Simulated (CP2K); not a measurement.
**Inner-shell spectrum of mercaptoethylene**

Where do the core excitations of mercaptoethylene lie (S L₂,₃ and C K edges), and which settings decide that?

Program: CP2K 2026.2. Level of theory: linear-response TDDFT with core-valence separation, all-electron GAPW. Results are calculated unless marked as measured.

This is a report of a sequence of runs, with most program output left out.

### Step 1. Set-up

Bond lengths: C1–C2 1.336 Å, C2–S3 1.726 Å, C1–H4 1.085 Å, C1–H5 1.086 Å, C2–H6 1.086 Å, S3–H7 1.341 Å. Angles: C1–C2–S3 122.8°, C1–C2–H6 119.9°, S3–C2–H6 117.3°, C2–C1–H4 122.8°, C2–C1–H5 120.2°, H4–C1–H5 117.0°, C2–S3–H7 99.5°.

### Step 2. Geometry

The start structure is a rough guess, built from the bonding pattern.

Contents of run.inp:

```
&GLOBAL
  PROJECT mol
  RUN_TYPE GEO_OPT
  PRINT_LEVEL LOW
  PREFERRED_DIAG_LIBRARY SCALAPACK
&END GLOBAL
&MOTION
  &GEO_OPT
    OPTIMIZER BFGS
    MAX_ITER 60
    MAX_FORCE 6.0E-4
    MAX_DR 6.0E-3
    RMS_DR 3.0E-3
  &END GEO_OPT
&END MOTION
&FORCE_EVAL
  &DFT
    BASIS_SET_FILE_NAME BASIS_MOLOPT_UZH
    POTENTIAL_FILE_NAME POTENTIAL_UZH
    CHARGE 0
    &MGRID
      CUTOFF 320
      REL_CUTOFF 40
    &END MGRID
    &SCF
      EPS_SCF 1.0E-6
      MAX_SCF 60
    &END SCF
    &XC
      &XC_FUNCTIONAL PBE
      &END XC_FUNCTIONAL
    &END XC
  &END DFT
  &SUBSYS
    &CELL
      ABC 11 11 11
      PERIODIC XYZ
    &END CELL
    &TOPOLOGY
      &CENTER_COORDINATES
      &END CENTER_COORDINATES
    &END TOPOLOGY
    &COORD
      C    -0.817700    0.372700   -0.067700
      C     0.022900   -0.666000   -0.048200
      S     1.726300   -0.488000    0.165800
      H    -0.486000    1.399000    0.049800
      H    -1.882400    0.210800   -0.205400
      H    -0.360500   -1.675200   -0.170600
      H     1.797500    0.846800    0.276300
    &END COORD
    &KIND C
      BASIS_SET TZV2P-MOLOPT-PBE-GTH-q4
      POTENTIAL GTH-PBE-q4
    &END KIND
    &KIND S
      BASIS_SET TZV2P-MOLOPT-PBE-GTH-q6
      POTENTIAL GTH-PBE-q6
    &END KIND
    &KIND H
      BASIS_SET TZV2P-MOLOPT-PBE-GTH-q1
      POTENTIAL GTH-PBE-q1
    &END KIND
  &END SUBSYS
&END FORCE_EVAL
```

Started as:

```console
$ OMP_NUM_THREADS=2 cp2k.psmp -i run.inp -o run.out
```

Elapsed: 84 s, on 2 threads of Arm Neoverse V1, shared host; peak memory 0.72 GiB; 2.3 min of CPU time.

The optimisation converged. Bond lengths (Å): C1–C2 1.340, C2–S3 1.754, C–H 1.089 to 1.093, S–H 1.353.

### Step 3. S L₂,₃ edge, PBEh(45%), aug-cc-pVTZ

One atom of each bonding pattern is excited: S3 (bonded to C and H).

Contents of run.inp:

```
&GLOBAL
  PROJECT mol
  RUN_TYPE ENERGY
  PRINT_LEVEL LOW
  PREFERRED_DIAG_LIBRARY SCALAPACK
&END GLOBAL
&FORCE_EVAL
  &DFT
    BASIS_SET_FILE_NAME EMSL_BASIS_SETS
    POTENTIAL_FILE_NAME POTENTIAL
    AUTO_BASIS RI_XAS MEDIUM
    CHARGE 0
    &MGRID
      CUTOFF 300
      REL_CUTOFF 50
      NGRIDS 5
    &END MGRID
    &QS
      METHOD GAPW
    &END QS
    &POISSON
      PERIODIC NONE
      PSOLVER WAVELET
    &END POISSON
    &SCF
      SCF_GUESS ATOMIC
      EPS_SCF 1.0E-07
      MAX_SCF 60
    &END SCF
    &RELATIVISTIC
      METHOD ZORA
      ZORA_TYPE MP
      TRANSFORMATION ATOM
    &END RELATIVISTIC
    &XC
      &XC_FUNCTIONAL
        &HYB_GGA_XC_PBEH
          _BETA 0.45
        &END HYB_GGA_XC_PBEH
      &END XC_FUNCTIONAL
      &HF
        FRACTION 0.45
        &MEMORY
          MAX_MEMORY 4800
        &END MEMORY
      &END HF
    &END XC
    &XAS_TDP
      &DONOR_STATES
        DEFINE_EXCITED BY_INDEX
        ATOM_LIST 3
        STATE_TYPES 2p
        N_SEARCH 7
        LOCALIZE
      &END DONOR_STATES
      TAMM_DANCOFF T
      N_EXCITED 16
      EXCITATIONS RCS_SINGLET
      EXCITATIONS RCS_TRIPLET
      SOC
      GRID S 150 200
      &KERNEL
        RI_REGION 3
        &XC_FUNCTIONAL
          &HYB_GGA_XC_PBEH
            _BETA 0.45
          &END HYB_GGA_XC_PBEH
        &END XC_FUNCTIONAL
        &EXACT_EXCHANGE
          FRACTION 0.45
        &END EXACT_EXCHANGE
      &END KERNEL
    &END XAS_TDP
    &LOCALIZE
    &END LOCALIZE
  &END DFT
  &SUBSYS
    &CELL
      ABC 12 12 12
      PERIODIC NONE
    &END CELL
    &TOPOLOGY
      &CENTER_COORDINATES
      &END CENTER_COORDINATES
    &END TOPOLOGY
    &COORD
      C    -0.859191    0.393183   -0.068731
      C     0.023655   -0.614704   -0.046425
      S     1.764043   -0.546893    0.162902
      H    -0.560653    1.434773    0.047559
      H    -1.918888    0.184434   -0.209482
      H    -0.311375   -1.647975   -0.166567
      H     1.862409    0.797182    0.280743
    &END COORD
    &KIND C
      BASIS_SET aug-cc-pVTZ
      POTENTIAL ALL
    &END KIND
    &KIND S
      BASIS_SET aug-cc-pVTZ
      POTENTIAL ALL
    &END KIND
    &KIND H
      BASIS_SET aug-cc-pVTZ
      POTENTIAL ALL
    &END KIND
  &END SUBSYS
&END FORCE_EVAL
```

Run time: 90 s. Hardware: 2 threads; peak memory 3 GiB.

234 basis functions. The leading line of an atom is its first one with 35 % of the strongest within 2.5 eV of its lowest line over the strength cut. The first lines with a strength over 0.0003, states within 0.01 eV together:

```tsv
atom	energy (eV)	states	strength, one atom
S3 (bonded to C and H)	162.25	1	0.0042
	162.55	2	0.0009
	162.96	1	0.0014
	163.15	1	0.0004
	163.63	1	0.0009
	163.77	1	0.0009
	163.85	1	0.0025
```

Broadened with Gaussians of full width 0.5 eV, alike atoms added (oscillator strength per eV; rows of zeros left out):

```tsv
E (eV)	sum
161.75	0.001
162.00	0.004
162.25	0.009
162.50	0.006
162.75	0.003
163.00	0.004
163.25	0.003
163.50	0.005
163.75	0.011
164.00	0.015
164.25	0.014
164.50	0.007
164.75	0.004
165.00	0.015
165.25	0.026
165.50	0.016
165.75	0.006
166.00	0.005
166.25	0.006
166.50	0.005
166.75	0.006
167.00	0.012
167.25	0.017
167.50	0.018
167.75	0.012
168.00	0.006
168.25	0.008
168.50	0.012
168.75	0.010
169.00	0.004
169.25	0.001
```

### Step 4. GW2X correction, S L₂,₃ edge

Changed: GW2X switched on. The orbitals of the earlier run with this functional and basis are copied in, so most of the SCF is skipped.

Edit run.inp of step 3 so:

```diff
@@ -25,3 +25,3 @@
     &SCF
-      SCF_GUESS ATOMIC
+      SCF_GUESS RESTART
       EPS_SCF 1.0E-07
@@ -72,2 +72,4 @@
       &END KERNEL
+      &GW2X
+      &END GW2X
     &END XAS_TDP
```

Run time: 42 s. Hardware: 2 threads; peak memory 3.4 GiB.

The closing ENERGY line (-477.157 Ha) differs from the SCF total energy (-478.179 Ha); it is printed after the GW2X step and isn't used here.

The lowest line over the strength cut lies at 164.39 eV, against 162.25 eV (PBEh(45%), aug-cc-pVTZ).

Core ionisation energies at this level: S3 169.34/169.41/170.31 eV; the 2p½ level lies 0.94 eV above the 2p3/2 pair.

### Step 5. C K edge, PBEh(45%), aug-cc-pVTZ

One atom of each bonding pattern is excited: C1 (bonded to C and 2 H) and C2 (bonded to C, S and H).

Edit run.inp of step 4 so:

```diff
@@ -25,3 +25,3 @@
     &SCF
-      SCF_GUESS RESTART
+      SCF_GUESS ATOMIC
       EPS_SCF 1.0E-07
@@ -29,7 +29,2 @@
     &END SCF
-    &RELATIVISTIC
-      METHOD ZORA
-      ZORA_TYPE MP
-      TRANSFORMATION ATOM
-    &END RELATIVISTIC
     &XC
@@ -50,4 +45,4 @@
         DEFINE_EXCITED BY_INDEX
-        ATOM_LIST 3
-        STATE_TYPES 2p
+        ATOM_LIST 1 2
+        STATE_TYPES 1s 1s
         N_SEARCH 7
@@ -56,7 +51,4 @@
       TAMM_DANCOFF T
-      N_EXCITED 16
-      EXCITATIONS RCS_SINGLET
-      EXCITATIONS RCS_TRIPLET
-      SOC
-      GRID S 150 200
+      N_EXCITED 30
+      GRID C 150 200
       &KERNEL
@@ -72,4 +64,2 @@
       &END KERNEL
-      &GW2X
-      &END GW2X
     &END XAS_TDP
```

Elapsed: 93 s, on 2 threads; peak memory 3.1 GiB; 2.8 min of CPU time.

234 basis functions. The leading line of an atom is its first one with 35 % of the strongest within 2.5 eV of its lowest line over the strength cut. The first lines with a strength over 0.0015, states within 0.01 eV together:

```tsv
atom	energy (eV)	states	strength, one atom
C1 (bonded to C and 2 H)	280.69	1	0.0487
	283.60	1	0.0086
	283.94	1	0.0158
	284.79	1	0.0017
	285.23	1	0.0076
	285.42	1	0.0060
	286.00	1	0.0016
C2 (bonded to C, S and H)	281.56	1	0.0568
	284.09	1	0.0311
	284.80	1	0.0166
	285.30	1	0.0022
	285.84	1	0.0020
	286.55	1	0.0020
	286.99	1	0.0063
```

On this uncorrected scale the thresholds (GW2X ionisation energy less its shift, from the run below) lie at C1 285.8 and C2 287.0 eV; lines above them are discretised continuum.

Broadened with Gaussians of full width 0.5 eV, alike atoms added (oscillator strength per eV; rows of zeros left out):

```tsv
E (eV)	sum	C1	C2
280.00	0.001	0.001	0.000
280.25	0.011	0.011	0.000
280.50	0.062	0.062	0.000
280.75	0.087	0.087	0.000
281.00	0.035	0.031	0.003
281.25	0.040	0.003	0.037
281.50	0.102	0.000	0.102
281.75	0.071	0.000	0.071
282.00	0.012	0.000	0.012
282.25	0.001	0.000	0.001
283.25	0.004	0.004	0.000
283.50	0.019	0.018	0.001
283.75	0.048	0.033	0.016
284.00	0.084	0.031	0.053
284.25	0.057	0.011	0.046
284.50	0.025	0.004	0.021
284.75	0.036	0.005	0.031
285.00	0.033	0.011	0.021
285.25	0.030	0.022	0.007
285.50	0.021	0.017	0.004
285.75	0.011	0.007	0.004
286.00	0.013	0.009	0.003
286.25	0.020	0.018	0.003
286.50	0.022	0.015	0.007
286.75	0.021	0.009	0.011
287.00	0.022	0.006	0.016
287.25	0.023	0.006	0.018
287.50	0.024	0.007	0.017
287.75	0.013	0.005	0.008
288.00	0.007	0.004	0.003
288.25	0.007	0.003	0.004
288.50	0.006	0.003	0.003
288.75	0.004	0.002	0.002
289.00	0.012	0.009	0.003
289.25	0.020	0.016	0.004
289.50	0.012	0.009	0.003
289.75	0.015	0.014	0.001
290.00	0.027	0.026	0.001
290.25	0.031	0.028	0.003
290.50	0.037	0.031	0.006
290.75	0.050	0.037	0.013
291.00	0.051	0.022	0.029
291.25	0.034	0.005	0.029
```

### Step 6. GW2X correction, C K edge

Changed: GW2X switched on. The orbitals of the earlier run with this functional and basis are copied in, so most of the SCF is skipped.

Edit run.inp of step 5 so:

```diff
@@ -25,3 +25,3 @@
     &SCF
-      SCF_GUESS ATOMIC
+      SCF_GUESS RESTART
       EPS_SCF 1.0E-07
@@ -64,2 +64,4 @@
       &END KERNEL
+      &GW2X
+      &END GW2X
     &END XAS_TDP
```

The job ended after 45 s (2 threads; peak memory 3.4 GiB).

The closing ENERGY line (-475.602 Ha) differs from the SCF total energy (-476.625 Ha); it is printed after the GW2X step and isn't used here.

Against PBEh(45%) in aug-cc-pVTZ, the leading lines move by +4.36 eV (C1, to 285.05) and +4.13 eV (C2, to 285.69).

```tsv
atom	GW2X shift (eV)	core ionisation energy (eV)	leading line (eV)	term value (eV)
C1	4.36	290.18	285.05	5.13
C2	4.14	291.09	285.69	5.40
```

### Step 7. Another functional, S L₂,₃ edge

Changed: functional from PBEh(45%) to PBEh(60%).

Edit run.inp of step 3 so:

```diff
@@ -37,3 +37,3 @@
         &HYB_GGA_XC_PBEH
-          _BETA 0.45
+          _BETA 0.60
         &END HYB_GGA_XC_PBEH
@@ -41,3 +41,3 @@
       &HF
-        FRACTION 0.45
+        FRACTION 0.6
         &MEMORY
@@ -65,3 +65,3 @@
           &HYB_GGA_XC_PBEH
-            _BETA 0.45
+            _BETA 0.60
           &END HYB_GGA_XC_PBEH
@@ -69,3 +69,3 @@
         &EXACT_EXCHANGE
-          FRACTION 0.45
+          FRACTION 0.6
         &END EXACT_EXCHANGE
```

The job ended after 97 s (2 threads; peak memory 3 GiB; 2.9 min of CPU time).

The lowest line over the strength cut lies at 164.69 eV, against 162.25 eV (PBEh(45%), aug-cc-pVTZ).

### Step 8. Another basis, S L₂,₃ edge

Changed: basis from aug-cc-pVTZ to aug-cc-pVDZ.

Edit run.inp of step 3 so:

```diff
@@ -95,3 +95,3 @@
     &KIND C
-      BASIS_SET aug-cc-pVTZ
+      BASIS_SET aug-cc-pVDZ
       POTENTIAL ALL
@@ -99,3 +99,3 @@
     &KIND S
-      BASIS_SET aug-cc-pVTZ
+      BASIS_SET aug-cc-pVDZ
       POTENTIAL ALL
@@ -103,3 +103,3 @@
     &KIND H
-      BASIS_SET aug-cc-pVTZ
+      BASIS_SET aug-cc-pVDZ
       POTENTIAL ALL
```

Wall time 42 s (2 threads); peak memory 1.2 GiB; 68 s of CPU time.

The lowest line over the strength cut lies at 163.66 eV, against 162.25 eV (PBEh(45%), aug-cc-pVTZ).

```tsv
atom	energy (eV)	states	strength, one atom
S3 (bonded to C and H)	163.66	1	0.0018
	163.92	1	0.0012
	164.74	1	0.0014
	164.93	1	0.0016
```

### Step 9. Another basis, C K edge

Changed: basis from aug-cc-pVTZ to 6-311G**.

Edit run.inp of step 5 so:

```diff
@@ -87,3 +87,3 @@
     &KIND C
-      BASIS_SET aug-cc-pVTZ
+      BASIS_SET 6-311G**
       POTENTIAL ALL
@@ -91,3 +91,3 @@
     &KIND S
-      BASIS_SET aug-cc-pVTZ
+      BASIS_SET 6-311G**
       POTENTIAL ALL
@@ -95,3 +95,3 @@
     &KIND H
-      BASIS_SET aug-cc-pVTZ
+      BASIS_SET 6-311G**
       POTENTIAL ALL
```

It took 33 s on 2 threads; peak memory 1.1 GiB.

Against PBEh(45%) in aug-cc-pVTZ, the leading lines move by +0.12 eV (C1, to 280.81) and +0.10 eV (C2, to 281.66). The next line of C1 over the strength cut lies 3.24 eV higher, against 2.91.

```tsv
atom	energy (eV)	states	strength, one atom
C1 (bonded to C and 2 H)	280.81	1	0.0491
	284.05	1	0.0172
	284.51	1	0.0170
	285.34	1	0.0070
C2 (bonded to C, S and H)	281.66	1	0.0578
	284.14	1	0.0336
	285.33	1	0.0242
	285.76	1	0.0050
```

### Step 10. Another basis, S L₂,₃ edge

Changed: basis from aug-cc-pVTZ to pc-1.

Edit run.inp of step 3 so:

```diff
@@ -95,3 +95,3 @@
     &KIND C
-      BASIS_SET aug-cc-pVTZ
+      BASIS_SET pc-1
       POTENTIAL ALL
@@ -99,3 +99,3 @@
     &KIND S
-      BASIS_SET aug-cc-pVTZ
+      BASIS_SET pc-1
       POTENTIAL ALL
@@ -103,3 +103,3 @@
     &KIND H
-      BASIS_SET aug-cc-pVTZ
+      BASIS_SET pc-1
       POTENTIAL ALL
```

Run time: 30 s. Hardware: 2 threads; peak memory 1 GiB; 46 s of CPU time.

The lowest line over the strength cut lies at 163.06 eV, against 162.25 eV (PBEh(45%), aug-cc-pVTZ).

```tsv
atom	energy (eV)	states	strength, one atom
S3 (bonded to C and H)	163.06	1	0.0021
	163.34	1	0.0014
	164.16	1	0.0018
	164.42	1	0.0032
```

### Step 11. The S L₂,₃ edge level by level

```tsv
level	exact exchange (%)	S3 (eV)
PBEh(45%)	45	162.3
PBEh(60%)	60	164.7
PBEh(45%) + GW2X	45	164.4
```

First maxima of the broadened partial spectra.

### Step 12. The C K edge level by level

```tsv
level	exact exchange (%)	C1 (eV)	C2 (eV)
PBEh(45%)	45	280.69	281.56
PBEh(45%) + GW2X	45	285.05	285.69
```

Leading lines.

### Step 13. Summary of results

| Quantity | Value |
| --- | --- |
| C 1s ionisation energy, PBEh(45%) + GW2X | C1 290.18 and C2 291.09 eV |
| S L₂,₃ edge, leading lines, PBEh(45%) + GW2X | S3 164.39 eV |
| C K edge, leading lines, PBEh(45%) + GW2X | C1 285.05 eV and C2 285.69 eV |

**Reading.** At PBEh(45%) + GW2X the leading lines run from C1 (bonded to C and 2 H) to C2 (bonded to C, S and H) over 0.64 eV. Not shown: PBE at the C K edge, which gave a spurious low root or one that runs against the share of exact exchange. Lines are vertical, at one geometry, with no vibrational structure. GW2X ionisation energies and lines can be off by 1 to 2 eV either way, and a good line position may hide errors that cancel. Rydberg lines, and the discretised continuum above threshold, depend on the basis and the box.

[Logs are printed without paths, hosts, clocks, repeated set-up lines and the standing remarks that a program may print on its own settings, such as how far it seeks lower states.]

[Hosts, paths, dates, database ids (printed as entryN), source tags and the programs' standing remarks are cut or masked in the printed files.]
